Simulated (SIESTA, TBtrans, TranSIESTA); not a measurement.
# Transport through Zr chain with one Cl atom in line (relaxed at zero bias, lead layers held), part 2 of 2

How does Zr chain with one Cl atom in line (relaxed at zero bias, lead layers held) carry current as the voltage rises? The current runs along the third cell vector; the first and last atoms are layers of the leads.

SIESTA 5.4.2, TranSIESTA 5.4.2 and TBtrans 5.4.2; PBEsol, numerical atomic orbitals (SZP), PseudoDojo norm-conserving files converted to PSML; Green functions with half-infinite leads (the session's first sound run).

So far, transmission at the Fermi level: step 5 (T(E) at 0 V) 0.307; step 7 (bias -0.3 V) 0.320. Also open channels of the lead: step 5 4.00.

### Step 8. The open system under bias, bias -0.6 V

This step: PBEsol, numerical atomic orbitals (SZP), PseudoDojo norm-conserving files converted to PSML; open system by non-equilibrium Green functions (TranSIESTA 5.4.2).

The bias moves on to -0.6 V from the last converged density.

Input file DEV.fdf:

```
SystemLabel DEV
NumberOfAtoms 11
NumberOfSpecies 2
%block ChemicalSpeciesLabel
  1 40 Zr
  2 17 Cl
%endblock ChemicalSpeciesLabel
LatticeConstant 1.0 Ang
%block LatticeVectors
  9.000000 0.000000 0.000000
  0.000000 9.000000 0.000000
  0.000000 0.000000 27.610600
%endblock LatticeVectors
AtomicCoordinatesFormat Ang
%block AtomicCoordinatesAndAtomicSpecies
  4.500000 4.500000 1.300000 1
  4.500000 4.500000 3.900000 1
  4.500000 4.500000 6.500000 1
  4.500000 4.500000 9.119243 1
  4.500000 4.500000 11.385883 1
  4.500000 4.500000 13.805297 2
  4.500000 4.500000 16.224716 1
  4.500000 4.500000 18.491360 1
  4.500000 4.500000 21.110600 1
  4.500000 4.500000 23.710600 1
  4.500000 4.500000 26.310600 1
%endblock AtomicCoordinatesAndAtomicSpecies
XC.Functional GGA
XC.Authors PBEsol
PAO.BasisSize SZP
PAO.EnergyShift 0.01 Ry
PAO.SplitNorm 0.15
Mesh.Cutoff 300 Ry
ElectronicTemperature 300 K
Spin non-polarized
MaxSCFIterations 120
SCF.MustConverge true
SCF.DM.Tolerance 0.002
SCF.H.Tolerance 0.03 eV
TS.SCF.DM.Tolerance 0.0001
TS.SCF.H.Tolerance 3.675e-04 Ry
SCF.Mixer.Method Pulay
SCF.Mixer.Weight 0.1
SCF.Mixer.History 4
WriteMullikenPop 1
%block kgrid.MonkhorstPack
  1 0 0 0.0
  0 1 0 0.0
  0 0 6 0.0
%endblock kgrid.MonkhorstPack
%block TS.Elecs
  Left
  Right
%endblock TS.Elecs
%block TS.Elec.Left
  HS ELEC.TSHS
  DM-init bulk
  chemical-potential Left
  semi-inf-direction -A3
  electrode-position 1
  bulk true
  Eta 0.0001 eV
  Out-of-core true
  tbt.Out-of-core false
%endblock TS.Elec.Left
%block TS.Elec.Right
  HS ELEC.TSHS
  DM-init bulk
  chemical-potential Right
  semi-inf-direction +A3
  electrode-position end -1
  bulk true
  Eta 0.0001 eV
  Out-of-core true
  tbt.Out-of-core false
%endblock TS.Elec.Right
%block TS.ChemPots
  Left
  Right
%endblock TS.ChemPots
%block TS.ChemPot.Left
  mu V/2
  contour.eq
    begin
      C-Left
      T-Left
    end
%endblock TS.ChemPot.Left
%block TS.Contour.C-Left
  part circle
  from -70.0 eV + V/2 to -10 kT + V/2
  points 40
  method g-legendre
%endblock TS.Contour.C-Left
%block TS.Contour.T-Left
  part tail
  from prev to inf
  points 10
  method g-fermi
%endblock TS.Contour.T-Left
%block TS.ChemPot.Right
  mu -V/2
  contour.eq
    begin
      C-Right
      T-Right
    end
%endblock TS.ChemPot.Right
%block TS.Contour.C-Right
  part circle
  from -70.0 eV - V/2 to -10 kT - V/2
  points 40
  method g-legendre
%endblock TS.Contour.C-Right
%block TS.Contour.T-Right
  part tail
  from prev to inf
  points 10
  method g-fermi
%endblock TS.Contour.T-Right
TS.Elecs.Neglect.Principal true
TS.Contours.Eq.Pole 2.5 eV
%block TS.Contours.nEq
  neq
%endblock TS.Contours.nEq
%block TS.Contour.nEq.neq
  part line
  from -|V|/2 - 5 kT to |V|/2 + 5 kT
  delta 0.02 eV
  method mid-rule
%endblock TS.Contour.nEq.neq
SaveElectrostaticPotential true
DM.UseSaveDM true
SolutionMethod transiesta
TS.Voltage -0.6 eV
TS.SCF.dQ.Converge false
TS.Contours.nEq.Eta 0.005 eV
```

Started as:

```console
$ OMP_NUM_THREADS=1 mpirun -n 2 siesta DEV.fdf > main.scf-0.6.out
```

The job ended after 38 s (2 MPI ranks of Arm Neoverse V1, shared host; peak memory 0.73 GiB).

The potential energy less that at 0 V, bias -0.6 V oscillates, so the rows of the table below give means over windows of 1 Å about each position, cut where the curve ends. Its maxima inside the range that stand out by 2 % of the span (Å: eV): 10.0: -0.278, 15.1: -0.0388, 17.3: 0.105, 20.0: 0.482. Its minima: 11.2: -0.337, 16.2: -0.536, 18.4: -0.613.

Electrostatic, mean over the points within 1.5 Å of the atoms' projections. Table of potential energy less that at 0 V, bias -0.6 V by z; means over each step:

```tsv
z (Å)	potential energy less that at 0 V, bias -0.6 V (eV)
0	-0.299
1	-0.299
2	-0.298
3	-0.297
4	-0.297
5	-0.299
6	-0.303
7	-0.307
8	-0.300
9	-0.306
10	-0.284
11	-0.325
12	-0.265
13	-0.125
14	-0.0974
15	-0.0598
16	-0.379
17	-0.0499
18	-0.351
19	-0.189
20	0.438
21	0.339
22	0.333
23	0.319
24	0.309
25	0.304
26	0.303
27	0.302
```

The open region is not held to a fixed charge; it ends 0.098 electron under neutrality, which can shift levels. The potential overshoots the leads' levels inside the junction.

### Step 9. Transmission and current under bias, bias -0.6 V

This step: PBEsol, numerical atomic orbitals (SZP), PseudoDojo norm-conserving files converted to PSML; open system by non-equilibrium Green functions (TBtrans 5.4.2).

Input file TBT.fdf:

```
TS.Voltage -0.6 eV
%block TBT.k
  1 0 0 0.0
  0 1 0 0.0
  0 0 1 0.0
%endblock TBT.k
%block TBT.Contour.line
  from -2.0125 eV to 2.0125 eV
  delta 0.025 eV
  method mid-rule
%endblock TBT.Contour.line
TBT.T.Bulk true
TBT.DOS.Gf true
TBT.T.Eig 3
TBT.Elecs.Eta 0.0001 eV
TBT.DOS.A true
TBT.Current.Orb true
%include DEV.fdf
```

Started as:

```console
$ OMP_NUM_THREADS=1 mpirun -n 2 tbtrans TBT.fdf > main.tbt-0.6.out
```

It took 1.4 s on 2 MPI ranks; peak memory 0.19 GiB.

One spin; bias -0.6 V. Table of transmission by energy, zero at the mean Fermi level:

```tsv
energy (eV)	transmission
-2.000	0.0277
-1.900	0.0261
-1.800	0.0224
-1.700	0.0173
-1.600	0.0153
-1.500	0.0444
-1.400	0.126
-1.300	0.179
-1.200	0.240
-1.100	0.254
-1.000	0.263
-0.900	0.274
-0.800	0.293
-0.700	0.281
-0.600	0.280
-0.500	0.283
-0.400	0.290
-0.300	0.298
-0.200	0.309
-0.100	0.320
0.000	0.334
0.100	0.348
0.200	0.364
0.300	0.381
0.400	0.400
0.500	0.420
0.600	0.442
0.700	0.473
0.775	0.534
0.800	0.339
0.900	0.356
1.000	0.374
1.100	0.391
1.200	0.408
1.300	0.425
1.400	0.441
1.500	0.456
1.600	0.473
1.700	0.491
1.800	0.513
1.900	0.541
2.000	0.596
```

The current is -15.6 μA for both spins, so I/V is 0.336 G0. TBtrans prints one spin, half of that. It rests on the potential of the step before, which overshoots the leads' levels, so it shares that doubt.

### Step 10. Self-consistent junction under bias, bias -0.9 V

This step: PBEsol, numerical atomic orbitals (SZP), PseudoDojo norm-conserving files converted to PSML; open system by non-equilibrium Green functions (TranSIESTA 5.4.2).

The bias moves on to -0.9 V from the last converged density.

Changes to DEV.fdf since step 8:

```diff
@@ -134,3 +134,3 @@
 SolutionMethod transiesta
-TS.Voltage -0.6 eV
+TS.Voltage -0.9 eV
 TS.SCF.dQ.Converge false
```

Started as:

```console
$ OMP_NUM_THREADS=1 mpirun -n 2 siesta DEV.fdf > main.scf-0.9.out
```

Wall time 35 s (2 MPI ranks); peak memory 0.77 GiB.

The potential energy less that at 0 V, bias -0.9 V oscillates, so the rows of the table below give means over windows of 1 Å about each position, cut where the curve ends. Its maxima inside the range that stand out by 2 % of the span (Å: eV): 10.0: -0.417, 15.2: 0.0340, 17.3: 0.227, 20.0: 0.647. Its minima: 9.0: -0.468, 11.2: -0.512, 16.2: -0.428, 18.4: -0.530.

Electrostatic, mean over the points within 1.5 Å of the atoms' projections. The potential energy less that at 0 V, bias -0.9 V by z; means over each step:

```tsv
z (Å)	potential energy less that at 0 V, bias -0.9 V (eV)
0	-0.449
1	-0.447
2	-0.445
3	-0.443
4	-0.443
5	-0.445
6	-0.453
7	-0.459
8	-0.447
9	-0.457
10	-0.426
11	-0.492
12	-0.391
13	-0.152
14	-0.0968
15	-0.00471
16	-0.271
17	0.0719
18	-0.261
19	-0.0739
20	0.601
21	0.498
22	0.486
23	0.469
24	0.458
25	0.453
26	0.452
27	0.453
```

The open region is not held to a fixed charge; it ends 0.096 electron under neutrality, which can shift levels. The potential overshoots the leads' levels inside the junction.

### Step 11. The series together

Results by setting:

```tsv
bias (V)	excess charge of the open region (e)
-0.9	-0.0956
-0.6	-0.0975
-0.3	-0.0997
```

The potential energy less that at 0 V (-0.9) oscillates, so the rows of the table below give means over windows of 1 Å about each position, cut where the curve ends. Its maxima inside the range that stand out by 2 % of the span (Å: eV): 10.0: -0.417, 15.2: 0.0340, 17.3: 0.227, 20.0: 0.647. Its minima: 9.0: -0.468, 11.2: -0.512, 16.2: -0.428, 18.4: -0.530.

The runs together. The potential energy less that at 0 V by z; means over each step:

```tsv
z (Å)	-0.9 (eV)	-0.6 (eV)	-0.3 (eV)
0	-0.449	-0.299	-0.149
1	-0.447	-0.299	-0.149
2	-0.445	-0.298	-0.148
3	-0.443	-0.297	-0.148
4	-0.443	-0.297	-0.148
5	-0.445	-0.299	-0.148
6	-0.453	-0.303	-0.151
7	-0.459	-0.307	-0.152
8	-0.447	-0.300	-0.149
9	-0.457	-0.306	-0.152
10	-0.426	-0.284	-0.141
11	-0.492	-0.325	-0.160
12	-0.391	-0.265	-0.132
13	-0.152	-0.125	-0.0681
14	-0.0968	-0.0974	-0.0569
15	-0.00471	-0.0598	-0.0437
16	-0.271	-0.379	-0.212
17	0.0719	-0.0499	-0.0346
18	-0.261	-0.351	-0.227
19	-0.0739	-0.189	-0.144
20	0.601	0.438	0.225
21	0.498	0.339	0.165
22	0.486	0.333	0.167
23	0.469	0.319	0.159
24	0.458	0.309	0.153
25	0.453	0.304	0.151
26	0.452	0.303	0.151
27	0.453	0.302	0.151
```

### Step 12. Transmission and current under bias, bias -0.9 V

This step: PBEsol, numerical atomic orbitals (SZP), PseudoDojo norm-conserving files converted to PSML; open system by non-equilibrium Green functions (TBtrans 5.4.2).

Changes to TBT.fdf since step 9:

```diff
@@ -1,2 +1,2 @@
-TS.Voltage -0.6 eV
+TS.Voltage -0.9 eV
 %block TBT.k
```

Started as:

```console
$ OMP_NUM_THREADS=1 mpirun -n 2 tbtrans TBT.fdf > main.tbt-0.9.out
```

The job ended after 1.4 s (2 MPI ranks; peak memory 0.19 GiB).

One spin; bias -0.9 V. Transmission against energy, zero at the mean Fermi level:

```tsv
energy (eV)	transmission
-2.000	0.0204
-1.900	0.0149
-1.800	0.00375
-1.700	0.00707
-1.600	0.0410
-1.500	0.0354
-1.400	0.0120
-1.300	0.0555
-1.200	0.104
-1.100	0.192
-1.000	0.224
-0.900	0.242
-0.800	0.259
-0.700	0.281
-0.600	0.292
-0.500	0.288
-0.400	0.293
-0.300	0.301
-0.200	0.311
-0.100	0.323
0.000	0.337
0.100	0.352
0.200	0.369
0.300	0.387
0.400	0.409
0.500	0.437
0.600	0.500
0.625	0.551
0.700	0.326
0.800	0.343
0.900	0.360
1.000	0.378
1.100	0.395
1.200	0.412
1.300	0.428
1.400	0.445
1.500	0.463
1.600	0.482
1.700	0.505
1.800	0.542
1.875	0.620
1.900	0.520
2.000	0.490
```

The current is -23.9 μA for both spins, so I/V is 0.343 G0. TBtrans prints one spin, half of that. It rests on the potential of the step before, which overshoots the leads' levels, so it shares that doubt.

### Step 13. The series together

The series side by side:

```tsv
bias (V)	current (A, both spins)
-0.9	-2.39e-5
-0.6	-1.56e-5
-0.3	-7.45e-6
```

The runs together. Table of transmission by energy, zero at the mean Fermi level:

```tsv
energy (eV)	-0.9	-0.6	-0.3
-2.000	0.0204	0.0277	0.0258
-1.900	0.0149	0.0261	0.0253
-1.800	0.00375	0.0224	0.0237
-1.700	0.00707	0.0173	0.0223
-1.600	0.0410	0.0153	0.0230
-1.500	0.0354	0.0444	0.0376
-1.400	0.0120	0.126	0.324
-1.300	0.0555	0.179	0.440
-1.200	0.104	0.240	0.363
-1.100	0.192	0.254	0.335
-1.000	0.224	0.263	0.324
-0.900	0.242	0.274	0.305
-0.800	0.259	0.293	0.287
-0.700	0.281	0.281	0.280
-0.600	0.292	0.280	0.279
-0.500	0.288	0.283	0.280
-0.400	0.293	0.290	0.284
-0.300	0.301	0.298	0.291
-0.200	0.311	0.309	0.299
-0.100	0.323	0.320	0.309
0.000	0.337	0.334	0.320
0.100	0.352	0.348	0.333
0.200	0.369	0.364	0.348
0.300	0.387	0.381	0.363
0.400	0.409	0.400	0.380
0.500	0.437	0.420	0.397
0.600	0.500	0.442	0.416
0.625	0.551	0.448	0.421
0.700	0.326	0.473	0.435
0.775	0.339	0.534	0.451
0.800	0.343	0.339	0.457
0.900	0.360	0.356	0.497
0.925	0.365	0.361	0.515
1.000	0.378	0.374	0.354
1.100	0.395	0.391	0.372
1.200	0.412	0.408	0.391
1.300	0.428	0.425	0.409
1.400	0.445	0.441	0.427
1.500	0.463	0.456	0.446
1.600	0.482	0.473	0.463
1.700	0.505	0.491	0.483
1.800	0.542	0.513	0.504
1.875	0.620	0.533	0.522
1.900	0.520	0.541	0.528
2.000	0.490	0.596	0.559
```

### Step 14. Current against voltage

This step: PBEsol, numerical atomic orbitals (SZP), PseudoDojo norm-conserving files converted to PSML; open system by non-equilibrium Green functions (SIESTA post-processed).

The currents of all voltages are gathered, beside the estimate that a fixed zero-bias T(E) would give.

The current through one cell, both spins by bias:

```tsv
bias (V)	self-consistent (μA)	from the zero-bias transmission (μA)
0.000	0	0
-0.300	-7.45	-7.69
-0.600	-15.6	-15.0
-0.900	-23.9	-22.5
```

### Step 15. The junction at zero bias

This step: PBEsol, numerical atomic orbitals (SZP), PseudoDojo norm-conserving files converted to PSML; open system by non-equilibrium Green functions (TranSIESTA 5.4.2).

Changed here: bulk no, temperature 100 K. Taking the junction's own Hamiltonian in the lead layers tests how bulk-like they are.

Changes to DEV.fdf since step 10:

```diff
@@ -33,5 +33,5 @@
 Mesh.Cutoff 300 Ry
-ElectronicTemperature 300 K
+ElectronicTemperature 100 K
 Spin non-polarized
-MaxSCFIterations 120
+MaxSCFIterations 200
 SCF.MustConverge true
@@ -40,6 +40,6 @@
 TS.SCF.DM.Tolerance 0.0001
-TS.SCF.H.Tolerance 3.675e-04 Ry
+TS.SCF.H.Tolerance 2.205e-04 Ry
 SCF.Mixer.Method Pulay
 SCF.Mixer.Weight 0.1
-SCF.Mixer.History 4
+SCF.Mixer.History 10
 WriteMullikenPop 1
@@ -56,3 +56,2 @@
   HS ELEC.TSHS
-  DM-init bulk
   chemical-potential Left
@@ -60,3 +59,3 @@
   electrode-position 1
-  bulk true
+  bulk false
   Eta 0.0001 eV
@@ -67,3 +66,2 @@
   HS ELEC.TSHS
-  DM-init bulk
   chemical-potential Right
@@ -71,3 +69,3 @@
   electrode-position end -1
-  bulk true
+  bulk false
   Eta 0.0001 eV
@@ -134,3 +132,3 @@
 SolutionMethod transiesta
-TS.Voltage -0.9 eV
+TS.Voltage 0 eV
 TS.SCF.dQ.Converge false
```

Started as:

```console
$ OMP_NUM_THREADS=1 mpirun -n 2 siesta DEV.fdf > main.v0.scf0.out
```

Elapsed: 82 s, on 2 MPI ranks; peak memory 0.72 GiB.

The run finished with changed settings (bulk = false and temperature = 100); it serves as a test.

The cycle met its tolerances with 0.34 electrons missing, so this case is not a sound solution and its transmission is not used. The charge balance is the check that shows it.

The two runs compared:

```tsv
quantity	this run	sound run	difference
excess charge of the open region (e)	-0.343	-0.0994	-0.244
```

The two runs differ clearly in the excess charge of the open region: -0.343 e against -0.0994 e.

### Step 16. Transmission at zero bias

This step: PBEsol, numerical atomic orbitals (SZP), PseudoDojo norm-conserving files converted to PSML; open system by non-equilibrium Green functions (TBtrans 5.4.2).

Changes to TBT.fdf since step 12:

```diff
@@ -1,2 +1,2 @@
-TS.Voltage -0.9 eV
+TS.Voltage 0 eV
 %block TBT.k
```

Started as:

```console
$ OMP_NUM_THREADS=1 mpirun -n 2 tbtrans TBT.fdf > main.v0.tbt0.out
```

It took 1.4 s on 2 MPI ranks; peak memory 0.2 GiB.

The run finished with changed settings (bulk = false and temperature = 100); it serves as a test.

The cycle met its tolerances with 0.34 electrons missing, so this case is not a sound solution and its transmission is not used. The charge balance is the check that shows it.

The two runs compared:

```tsv
quantity	this run	sound run	difference
transmission at the Fermi level	1.2332	0.30729	0.926
open channels of the lead	5.9831	3.9988	1.98
```

The two runs differ clearly in the transmission at the Fermi level: 1.23 against 0.307.

### Step 17. What came out

```json
{
  "conductance, first run": "0.344 G₀",
  "largest force component left on a free atom in the relaxation shown, at its settings": "0.0395 eV/Å",
  "current at -0.9 V, first run": "-23.9 μA"
}
```

What this shows: The junction conducts 0.344 G0 at zero bias and carries -23.9 μA at -0.9 V. The junction passes 7.2 % of what the lead's channels allow (their thermal mean is 4.76). A band edge or a sharp feature lies within a few thermal energies of the Fermi level, so the conductance differs from T(E_F), and it and the thermopower move with small shifts of the levels. At -0.9 V the self-consistent current is 1.1 times what the zero-bias transmission gives. Under bias the potential overshoots the leads' levels inside the junction. No spin polarisation was allowed, although thin structures of Zr can carry moments. A band edge of the lead lies within 0.04 eV of the Fermi level in the case first run, so small shifts move those values. The leads are evenly spaced chains of single atoms, an idealisation: real ones can dimerise or buckle, and some carry moments. Of the session's 19 records, 6 are not shown: repeated electrode runs and relaxations, cycles of the same form as earlier ones, some side tests of settings, or summaries that rest on unsound runs.

[Logs are printed without paths, hosts, clocks, repeated set-up lines and the standing remarks that a program may print on its own settings, such as how far it seeks lower states.]

[Hosts, paths, dates, database ids (printed as entryN), source tags and the programs' standing remarks are cut or masked in the printed files.]
